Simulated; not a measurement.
# 1T-SnBr2 monolayer in a perpendicular field, part 2 of 4

Wanted: the out-of-plane response of the 1T-SnBr2 monolayer. A positive field points along +c.

Plane-wave DFT, PBE-D3(BJ), built-in PAW (the session's first sound run).

So far. Step 2 (Relaxing the slab): The lattice constant a goes from 3.534 to 4.300 Å.

### Step 3. Single point, field 0

A sawtooth potential applies the field, turning back in the middle of the vacuum. With the dipole correction the typed value is the field outside the slab. The induced dipole is small, so the SCF threshold is tight.

The cell differs from the one that the last finished run ended in (c 37.027 → 21.397 Å).

input.yaml

```yaml
crystal:
  lattice:
    - [4.3002096491, 0.0, 0.0]
    - [-2.1501048246, 3.7240907977, 0.0]
    - [0.0, 0.0, 21.3973415205]
  atoms:
    - { symbol: Br, position: [0.6666666667, 0.3333333333, 0.4206129996] }
    - { symbol: Sn, position: [0.0, 0.0, 0.5] }
    - { symbol: Br, position: [0.3333333333, 0.6666666667, 0.5793870004] }
kpoints:
  mp_grid: { grid: [18, 18, 1] }
  band_path:
    path: [[0, 0, 0], [0.5, 0, 0], [0.33333333, 0.33333333, 0], [0, 0, 0]]
    npoints: 16
hamiltonian:
  xc: pbe
  dispersion: d3bj
scf:
  occupations: { method: fermi_dirac, width: 0.02585 }
  convergence: { dr2_threshold: 1.0e-10 }
efield:
  axis: 3
  dipole_correction: true
  ramp_position: 0.97
  ramp_width: 0.06
  amplitude: 0
output:
  dos: { projected: true, e_range: [-6, 5] }
  bader: true
  write_potential: true
  write_density: true
  volumetric_format: npy
  elf: true
```

The run is started by

```console
> dft run input.yaml --threads 4 --pin off --max-ram 6144MiB --backend cpu --events-out ev --progress --plain --runs-dir out
```

Numbers of over 12 decimals in the logs are rounded to 6 here.

Output:

```text
[...]
Crystal: 3 atoms, lattice volume = 342.665 Å³
Basis set: ecut = 420 eV, 6665 PW (Γ)
Bands: 18, of which v1, the nominal top of the filled ones, is band 14 counted from 1 (13 counted from 0)
Symmetry: 6 space group operations
k-points: 37 of 324 (time reversal used)
[...]
SCF iter   1: F=—  HF=-11593.420191 eV  |F-HF|=—  |Δ(HF+E_count)|=         —  Δρ=4.34e-4  dr2=1.52e-3  ethr=1.77e-3  p=0.000 e·Å  D=1.88e-14 V/Å  ΔV_dip=-0.00 eV  dr2_dipole=6.08e-10  V_vac-E_F(+/−)=5.41/5.41 eV  ⟨swp⟩=8.1  Hψ=4274  notcnv=0
efield: sawtooth ramp at fractional position 0.9700 (set: `efield.ramp_position`, or a place that a band, a saddle search or an elastic batch's reference lends), width 0.0600; the density the first Hamiltonian is built on has a dipole p = 0.000 e·Å; the dipole correction subtracts the counter field D = 1.88e-14 V/Å, which shifts the + side's vacuum level by -0.00 eV against the − side's; the planar-averaged density in the ramp window peaks in size at 3.2e-6 e/Å³
[...]
SCF iter   2: F=—  HF=-11593.421279 eV  |F-HF|=—  |Δ(HF+E_count)|=   1.09e-3  Δρ=2.95e-4  dr2=4.66e-4  ethr=5.42e-6  p=-0.000 e·Å  D=-7.63e-6 V/Å  ΔV_dip=0.00 eV  dr2_dipole=2.32e-9  V_vac-E_F(+/−)=5.35/5.35 eV  ⟨swp⟩=3.0  Hψ=1717  notcnv=0
[...]
SCF iter  10: F=-11593.421370 eV  HF=-11593.421370 eV  |F-HF|=1.09e-11  |Δ(HF+E_count)|=  1.29e-10  Δρ=2.42e-8  dr2=3.97e-12  ethr=1.00e-12  p=-0.000 e·Å  D=-1.02e-8 V/Å  ΔV_dip=0.00 eV  dr2_dipole=2.39e-13  V_vac-E_F(+/−)=5.29/5.29 eV  ⟨swp⟩=3.1  Hψ=1429  notcnv=0
SCF 1 converged in 10 iterations: F = -11593.421370 eV  dr2 = 3.97e-12
[...]
NSCF: frozen V_eff on 49 k-points
efield: sawtooth ramp at fractional position 0.9700 (kept from the solve that this one continues, or follows in the run), width 0.0600; the density the first Hamiltonian is built on has a dipole p = -0.000 e·Å; the dipole correction subtracts the counter field D = -1.02e-8 V/Å, which shifts the + side's vacuum level by +0.00 eV against the − side's; the planar-averaged density in the ramp window peaks in size at 2.4e-9 e/Å³
[...]
SCF converged after 10 iterations
Free energy (F): -11593.421370 eV
[...]
Internal energy: -11593.421370 eV  (E = F + TS)
E sigma→0 (E₀):  -11593.421370 eV
Fermi energy:    -2.340022 eV
Dipole field:    D = 0.000000 V/Å  (p = 0.000001 e·Å, saw-weighted, corrected)
Work function:   Φ+ = 5.2941 eV   Φ− = 5.2941 eV
Levels:          The Fermi level and band energies are counted from a zero that moves with the ramp; work functions are not
[...]
--- Band table (eV; the first three rows and the last of 37) ---
  k-point 0: bands = [... 10 lower, -5.0773, -4.9460, -4.9460, -3.9626, -1.2525, 0.2378, 0.2378, 2.4097]
  k-point 1: bands = [... 10 lower, -5.1312, -4.9930, -4.9217, -3.8845, -1.1541, 0.1805, 0.2648, 2.4698]
  k-point 2: bands = [... 10 lower, -5.1788, -5.1172, -4.8955, -3.7310, -0.9086, 0.0720, 0.3388, 2.6136]
  k-point 36: bands = [... 10 lower, -6.2816, -5.1276, -5.1276, -3.5238, 0.4207, 0.4207, 1.1093, 4.2325]
--- Bader charges: 3 sites ---
  site symbol  charge [e]  shift [e]
     0     Br     -0.5640     0.0000
     1     Sn      1.1280     0.0000
     2     Br     -0.5640     0.0000
  estimated error of the sums over rays = 1.4e-4 e
```

It took 11 s on 4 threads of Intel Xeon Platinum 8488C (Sapphire Rapids), shared host; peak memory 0.76 GiB; 41 s of CPU time.

In the SCF lines HF is the Harris–Foulkes energy and dr2 the Hartree energy of the density residual, in eV; the loop may stop once dr2 is under the threshold and the program's other checks hold. Hψ counts applications of the Hamiltonian.

This step gave:

```
dipole along the normal            : 9.33e-7 e·Å
gap along the path                 : 2.271 eV
smallest direct gap along the path : 2.710 eV
ionisation energy, upper face      : 6.478 eV
electron affinity, upper face      : 4.207 eV
gap, the smaller of path and mesh  : 2.271 eV
```

Running mean over a fixed 2.5 Å (it still follows the layers) of the planar mean; the ramp of the sawtooth is left out. Electron's electrostatic potential energy less the Fermi level against z:

```
z (Å)  electron's electrostatic potential energy less the Fermi level (eV)
  3.0                                                                 5.29
  3.5                                                                 5.29
  4.0                                                                 5.29
  4.5                                                                 5.29
  5.0                                                                 5.29
  5.5                                                                 5.29
  6.0                                                                 5.28
  6.5                                                                 5.20
  7.0                                                                 4.86
  7.5                                                                 3.43
  8.0                                                                 1.19
  8.5                                                               -0.595
  9.0                                                                -1.99
  9.5                                                                -2.93
 10.0                                                                -2.90
 10.5                                                                -2.15
 11.0                                                                -2.29
 11.5                                                                -2.99
 12.0                                                                -2.80
 12.5                                                                -1.72
 13.0                                                               -0.290
 13.5                                                                 1.66
 14.0                                                                 3.83
 14.5                                                                 4.98
 15.0                                                                 5.23
 15.5                                                                 5.28
 16.0                                                                 5.29
 16.5                                                                 5.29
 17.0                                                                 5.29
 17.5                                                                 5.29
 18.0                                                                 5.29
```

The density of states has structure finer than the step of the table below, so its rows give means over 0.25 eV, whole bins alone (the curve runs from -6 to 3.07 eV). Peaks (eV: height): -3.550: 8.21, -2.750: 21.1, -2.640: 33.7, -1.230: 12.2, 2.790: 5.45.

The density of states by energy, zero at the Fermi level of the run, which the smearing sets inside the gap; means over each step:

```
energy (eV)  density of states (states/eV a cell)
      -5.00                                     0
      -4.75                                 0.235
      -4.50                                  2.80
      -4.25                                  2.80
      -4.00                                  2.53
      -3.75                                  3.79
      -3.50                                  5.70
      -3.25                                  2.85
      -3.00                                  3.10
      -2.75                                  13.5
      -2.50                                  2.73
      -2.25                                     0
      -2.00                                     0
      -1.75                                5.3e-4
      -1.50                                  2.31
      -1.25                                  5.36
      -1.00                                     0
      -0.75                                     0
      -0.50                                     0
      -0.25                                     0
       0.00                                     0
       0.25                                     0
       0.50                                     0
       0.75                                     0
       1.00                                0.0131
       1.25                                 0.257
       1.50                                 0.358
       1.75                                 0.972
       2.00                                  2.92
       2.25                                  2.08
       2.50                                  3.35
       2.75                                  4.23
```

Projected DOS per atom over height of the atomic layer and energy from the Fermi level. Layers: Br Sn Br from below.

Ten even steps from '_' (0.00 states/eV) to '@' (3.28 states/eV), each cell a mean:
```
..@@..
..**..
__++__
__..__
______
______
______
______
______
______
==--==
______
______
##__##
@@__@@
==..==
++::++
::::::
::..::
______
______
______
```
Columns: height of the atomic layer (Å) from 9 to 12.4; rows upwards: energy from the Fermi level (eV) from -5.96 to 3.04.

Electronic bands along the path, in eV, zero at the Fermi level of the run, which the smearing sets inside the gap:

```
  point  band 11  band 12  band 13  band 14  band 15  band 16  band 17  band 18
      Γ    -2.74    -2.61    -2.61    -1.62     1.09     2.58     2.58     4.75
halfway    -3.23    -2.75    -2.57    -1.26     1.82     2.75     2.94     5.29
      M    -3.54    -2.73    -2.66    -1.62     1.93     3.14     3.32     5.00
halfway    -3.66    -2.81    -2.71    -1.34     2.36     2.94     3.36     5.52
      K    -3.94    -2.79    -2.79    -1.18     2.76     2.76     3.45     6.57
halfway    -3.12    -2.84    -2.64    -1.19     2.33     2.39     3.07     5.58
      Γ    -2.74    -2.61    -2.61    -1.62     1.09     2.58     2.58     4.75
```

Valence density in the ca plane at fractional y = 0.000, with atoms of Sn within 0.2 Å of it. It is the smooth field of the valence electrons, not physical close to the nuclei.

Values in units of 1e0 e/Å³, 6 rows by 16 columns, each cell a mean:
```
0.0 0.0 0.0 0.0 0.0 0.0 0.0 0.1 3.1 3.1 0.1 0.0 0.0 0.0 0.0 0.0
0.0 0.0 0.0 0.0 0.0 0.0 0.0 0.1 0.3 0.3 0.1 0.0 0.0 0.0 0.0 0.0
0.0 0.0 0.0 0.0 0.0 0.0 0.1 0.2 0.1 0.1 0.2 0.1 0.0 0.0 0.0 0.0
0.0 0.0 0.0 0.0 0.0 0.0 0.1 0.2 0.1 0.1 0.2 0.1 0.0 0.0 0.0 0.0
0.0 0.0 0.0 0.0 0.0 0.0 0.0 0.1 0.5 0.5 0.1 0.0 0.0 0.0 0.0 0.0
0.0 0.0 0.0 0.0 0.0 0.0 0.0 0.1 4.7 4.7 0.1 0.0 0.0 0.0 0.0 0.0
```
Columns run along c (16.0 Å, from fractional 0.09 to 0.83 of the cell), rows up along a (4.3 Å). Atoms in or near the plane, at fractional coordinates: Sn at (0.50, 0.00).

ELF in the ca plane at fractional y = 0.000, with atoms of Sn within 0.2 Å of it. It is the smooth field of the valence electrons, not physical close to the nuclei.

Ten even steps from '0' (0.00) to '9' (0.76), each cell a mean:
```
00000000000000000000244100343100000000000000
00000000000000000000134433432100000000000000
00000000000000001233323444322333100000000000
00000000000000013577752222236776421000000000
00000000000000125799984101269998631000000000
00000000000000125799985101379998641000000000
00000000000000024689863111257987531000000000
00000000000000012455532333224554310000000000
00000000000000000111123444432111000000000000
00000000000000000000134312442100000000000000
00000000000000000000244100243100000000000000
```
Columns run along c (16.0 Å, from fractional 0.09 to 0.83 of the cell), rows up along a (4.3 Å). Atoms in or near the plane, at fractional coordinates: Sn at (0.50, 0.00).

Electrostatic potential energy in the ca plane at fractional y = 0.000, with atoms of Sn within 0.2 Å of it. With pseudopotentials it is smooth inside the atoms' cores, unlike the true potential.

Values in units of 1e0 eV, 6 rows by 16 columns, each cell a mean:
```
 3.0  3.0  3.0  3.0  2.9  2.8  2.2 -2.5 -9.1 -9.1 -2.5  2.2  2.8  2.9  3.0  3.0
 3.0  3.0  3.0  3.0  2.9  2.8  2.1 -0.1 -6.5 -6.5 -0.1  2.1  2.8  2.9  3.0  3.0
 3.0  3.0  3.0  3.0  3.0  2.8  1.3 -0.7  0.1  0.1 -0.7  1.3  2.8  3.0  3.0  3.0
 3.0  3.0  3.0  3.0  2.9  2.8  1.5 -0.4 -0.6 -0.6 -0.4  1.5  2.8  2.9  3.0  3.0
 3.0  3.0  3.0  3.0  2.9  2.8  2.2 -0.5 -9.5 -9.5 -0.5  2.2  2.8  2.9  3.0  3.0
 3.0  3.0  3.0  3.0  2.9  2.8  2.1 -3.2 -6.6 -6.6 -3.2  2.1  2.8  2.9  3.0  3.0
```
Columns run along c (16.0 Å, from fractional 0.09 to 0.83 of the cell; values clipped at the 3rd and 97th percentile), rows up along a (4.3 Å). Atoms in or near the plane, at fractional coordinates: Sn at (0.50, 0.00).

The gap is 2.27 eV, with the valence edge 6.48 eV and the conduction edge 4.21 eV under the upper vacuum level.

### Step 4. Atoms held, field 0.1 V/Å

Edit input.yaml of step 3 so:

```diff
@@ -25,6 +25,4 @@
   ramp_width: 0.06
-  amplitude: 0
+  amplitude: 0.1
 output:
-  dos: { projected: true, e_range: [-6, 5] }
-  bader: true
   write_potential: true
@@ -32,2 +30 @@
   volumetric_format: npy
-  elf: true
```

Output:

```text
[...]
Crystal: 3 atoms, lattice volume = 342.665 Å³
Basis set: ecut = 420 eV, 6665 PW (Γ)
Bands: 18, of which v1, the nominal top of the filled ones, is band 14 counted from 1 (13 counted from 0)
Symmetry: 6 space group operations
k-points: 37 of 324 (time reversal used)
[...]
--- Band table (eV; the first three rows and the last of 37) ---
  k-point 0: bands = [... 10 lower, -5.0800, -4.9441, -4.9441, -3.9626, -1.2529, 0.2375, 0.2375, 2.2190]
  k-point 1: bands = [... 10 lower, -5.1330, -4.9920, -4.9206, -3.8847, -1.1545, 0.1800, 0.2644, 2.2633]
  k-point 2: bands = [... 10 lower, -5.1800, -5.1162, -4.8950, -3.7312, -0.9091, 0.0714, 0.3384, 2.3746]
  k-point 36: bands = [... 10 lower, -6.2821, -5.1359, -5.1197, -3.5241, 0.4195, 0.4210, 1.1089, 4.2225]
[key lines of the parts left out:]
SCF converged after 11 iterations
Free energy (F): -11593.423527 eV
Fermi energy:    -2.340405 eV
Dipole field:    D = 0.022788 V/Å  (p = 0.043153 e·Å, saw-weighted, corrected)
```

Elapsed: 6.8 s, on 4 threads; peak memory 0.73 GiB; 26 s of CPU time.

The dipole is 0.0432 e·Å, and the gap 2.271 eV.

### Step 5. Single point, field -0.1 V/Å

Edit input.yaml of step 4 so:

```diff
@@ -25,3 +25,3 @@
   ramp_width: 0.06
-  amplitude: 0.1
+  amplitude: -0.1
 output:
```

Output:

```text
[...]
Crystal: 3 atoms, lattice volume = 342.665 Å³
Basis set: ecut = 420 eV, 6665 PW (Γ)
Bands: 18, of which v1, the nominal top of the filled ones, is band 14 counted from 1 (13 counted from 0)
Symmetry: 6 space group operations
k-points: 37 of 324 (time reversal used)
[...]
--- Band table (eV; the first three rows and the last of 37) ---
  k-point 0: bands = [... 10 lower, -5.0800, -4.9441, -4.9441, -3.9626, -1.2529, 0.2375, 0.2375, 2.2190]
  k-point 1: bands = [... 10 lower, -5.1330, -4.9920, -4.9206, -3.8847, -1.1545, 0.1800, 0.2644, 2.2633]
  k-point 2: bands = [... 10 lower, -5.1800, -5.1162, -4.8950, -3.7312, -0.9091, 0.0714, 0.3384, 2.3746]
  k-point 36: bands = [... 10 lower, -6.2821, -5.1359, -5.1197, -3.5241, 0.4195, 0.4210, 1.1089, 4.2225]
[key lines of the parts left out:]
SCF converged after 11 iterations
Free energy (F): -11593.423527 eV
Fermi energy:    -2.340405 eV
Dipole field:    D = -0.022788 V/Å  (p = -0.043153 e·Å, saw-weighted, corrected)
```

It took 7 s on 4 threads; peak memory 0.73 GiB; 26 s of CPU time.

The dipole is -0.0432 e·Å, and the gap 2.271 eV.

### Step 6. Atoms held, field 0.2 V/Å

Edit input.yaml of step 5 so:

```diff
@@ -25,3 +25,3 @@
   ramp_width: 0.06
-  amplitude: -0.1
+  amplitude: 0.2
 output:
```

Output:

```text
[...]
Crystal: 3 atoms, lattice volume = 342.665 Å³
Basis set: ecut = 420 eV, 6665 PW (Γ)
Bands: 18, of which v1, the nominal top of the filled ones, is band 14 counted from 1 (13 counted from 0)
Symmetry: 6 space group operations
k-points: 37 of 324 (time reversal used)
[...]
--- Band table (eV; the first three rows and the last of 37) ---
  k-point 0: bands = [... 10 lower, -5.0877, -4.9389, -4.9389, -3.9628, -1.2543, 0.2363, 0.2363, 1.9151]
  k-point 1: bands = [... 10 lower, -5.1385, -4.9890, -4.9177, -3.8850, -1.1559, 0.1786, 0.2633, 1.9551]
  k-point 2: bands = [... 10 lower, -5.1832, -5.1133, -4.8937, -3.7317, -0.9106, 0.0695, 0.3373, 2.0624]
  k-point 36: bands = [... 10 lower, -6.2835, -5.1446, -5.1123, -3.5252, 0.4173, 0.4203, 1.1078, 4.1922]
[key lines of the parts left out:]
SCF converged after 11 iterations
Free energy (F): -11593.430000 eV
Fermi energy:    -2.341554 eV
Dipole field:    D = 0.045580 V/Å  (p = 0.086315 e·Å, saw-weighted, corrected)
```

It took 7 s on 4 threads; peak memory 0.73 GiB.

The dipole is 0.0863 e·Å, and the gap 2.271 eV.

### Step 7. Single point, field -0.2 V/Å

Edit input.yaml of step 6 so:

```diff
@@ -25,3 +25,3 @@
   ramp_width: 0.06
-  amplitude: 0.2
+  amplitude: -0.2
 output:
```

Output:

```text
[...]
Crystal: 3 atoms, lattice volume = 342.665 Å³
Basis set: ecut = 420 eV, 6665 PW (Γ)
Bands: 18, of which v1, the nominal top of the filled ones, is band 14 counted from 1 (13 counted from 0)
Symmetry: 6 space group operations
k-points: 37 of 324 (time reversal used)
[...]
--- Band table (eV; the first three rows and the last of 37) ---
  k-point 0: bands = [... 10 lower, -5.0877, -4.9389, -4.9389, -3.9628, -1.2543, 0.2363, 0.2363, 1.9151]
  k-point 1: bands = [... 10 lower, -5.1385, -4.9890, -4.9177, -3.8850, -1.1559, 0.1786, 0.2633, 1.9551]
  k-point 2: bands = [... 10 lower, -5.1832, -5.1133, -4.8937, -3.7317, -0.9106, 0.0695, 0.3373, 2.0624]
  k-point 36: bands = [... 10 lower, -6.2835, -5.1446, -5.1123, -3.5252, 0.4173, 0.4203, 1.1078, 4.1922]
[key lines of the parts left out:]
SCF converged after 11 iterations
Free energy (F): -11593.430000 eV
Fermi energy:    -2.341554 eV
Dipole field:    D = -0.045580 V/Å  (p = -0.086315 e·Å, saw-weighted, corrected)
```

Wall time 6.8 s (4 threads); peak memory 0.73 GiB.

The dipole is -0.0863 e·Å, and the gap 2.271 eV.

### Step 8. Single point, field 0.35 V/Å

Edit input.yaml of step 7 so:

```diff
@@ -25,4 +25,6 @@
   ramp_width: 0.06
-  amplitude: -0.2
+  amplitude: 0.35
 output:
+  dos: { projected: true, e_range: [-6, 5] }
+  bader: true
   write_potential: true
@@ -30 +32,2 @@
   volumetric_format: npy
+  elf: true
```

Output:

```text
[...]
Crystal: 3 atoms, lattice volume = 342.665 Å³
Basis set: ecut = 420 eV, 6665 PW (Γ)
Bands: 18, of which v1, the nominal top of the filled ones, is band 14 counted from 1 (13 counted from 0)
Symmetry: 6 space group operations
k-points: 37 of 324 (time reversal used)
[...]
k-point 2: bands = [... 10 lower, -5.1914, -5.1065, -4.8902, -3.7333, -0.9146, 0.0641, 0.3341, 1.5092]
  k-point 36: bands = [... 10 lower, -6.2873, -5.1585, -5.1022, -3.5280, 0.4122, 0.4176, 1.1047, 4.1053]
--- Bader charges: 3 sites ---
  site symbol  charge [e]  shift [e]
     0     Br     -0.5825     0.0000
     1     Sn      1.1277     0.0000
     2     Br     -0.5452     0.0000
  estimated error of the sums over rays = 2.1e-4 e
[key lines of the parts left out:]
SCF converged after 11 iterations
Free energy (F): -11593.447806 eV
Fermi energy:    -2.344745 eV
Dipole field:    D = 0.079792 V/Å  (p = 0.151102 e·Å, saw-weighted, corrected)
```

Elapsed: 11 s, on 4 threads; peak memory 0.74 GiB; 41 s of CPU time.

The dipole is 0.151 e·Å, and the gap 2.270 eV.

(Part 2 of 4 ends here.)

[Logs are printed without paths, hosts, clocks, repeated set-up lines and the standing remarks that a program may print on its own settings, such as how far it seeks lower states.]

[Hosts, paths, dates, database ids (printed as entryN), source tags and the programs' standing remarks are cut or masked in the printed files.]

[Maps of the electrostatic potential energy from the program leave out the sawtooth potential of an applied field or a dipole correction, so their vacuum need not be flat; planar profiles and work functions include it.]

[The density of states shown here was stored with 400 of the rows of the run's finer table, so its peaks can read low, often by over a quarter, or be missed, and its means over a window can be off by a tenth or more.]
